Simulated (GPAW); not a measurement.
Entries from a set of simulations; values are calculated unless marked as measured.

```xyz
14
Lattice="9.000 0.000 0.000 0.000 9.000 0.000 0.000 0.000 37.196" Properties=species:S:1:pos:R:3 subject="CN in line between two Pb chains: relaxation, then transmission at several levels" method="GPAW LCAO, PAW setups; Landauer transmission from Green's functions with principal layers (ASE), zero bias (and 2 further levels or steps)" program="GPAW 26.7.0" settings_of_one_run="DZP basis, PBE, grid spacing 0.18 Å, smearing width 0.1 eV, energies (-2, 2, 0.025) eV, broadening 0.0001 eV, 1×1×2 SCF mesh, 13 k-points along the leads, period 8.7 Å, temperature 300 K, bias (0.1, 0.2, 0.5, 1, 1.5, 2) V" cost="7 runs, 27 min in all on 1 thread of Intel Xeon Platinum 8559C (Emerald Rapids), shared host (the runs of this entry)" notes="The leads kept an estimated spacing and the cell its length, so the junction may be under some tension or compression. The geometry comes from the orbital basis, which tends to overbind, and kept the symmetry of the start, so a structure of lower symmetry may lie lower. The run had no spin polarisation, so a magnetic state, which chains and small molecules with open shells often have, wasn’t tested. Spin-orbit coupling is left out, which matters for the heavy atoms here. The currents use the zero-bias T(E) throughout, which holds only while the bias is small against the distance to the nearest feature." conductance="0.978 G₀" transmission_at_the_fermi_level_mean_of_the_spins="0.984" thermopower="1.64 μV/K" open_channels_of_the_lead_there="3"
Pb    4.500    4.500    1.450
Pb    4.500    4.500    4.350
Pb    4.500    4.500    7.250
Pb    4.500    4.500   10.150
Pb    4.500    4.500   13.050
Pb    4.500    4.500   15.770
C     4.500    4.500   17.970
N     4.500    4.500   19.157
Pb    4.500    4.500   21.409
Pb    4.500    4.500   24.146
Pb    4.500    4.500   27.046
Pb    4.500    4.500   29.946
Pb    4.500    4.500   32.846
Pb    4.500    4.500   35.746
```

[Logs are printed without paths, hosts, clocks, repeated set-up lines and the standing remarks that a program may print on its own settings, such as how far it seeks lower states.]

[Hosts, paths, dates, database ids (printed as entryN), source tags and the programs' standing remarks are cut or masked in the printed files.]
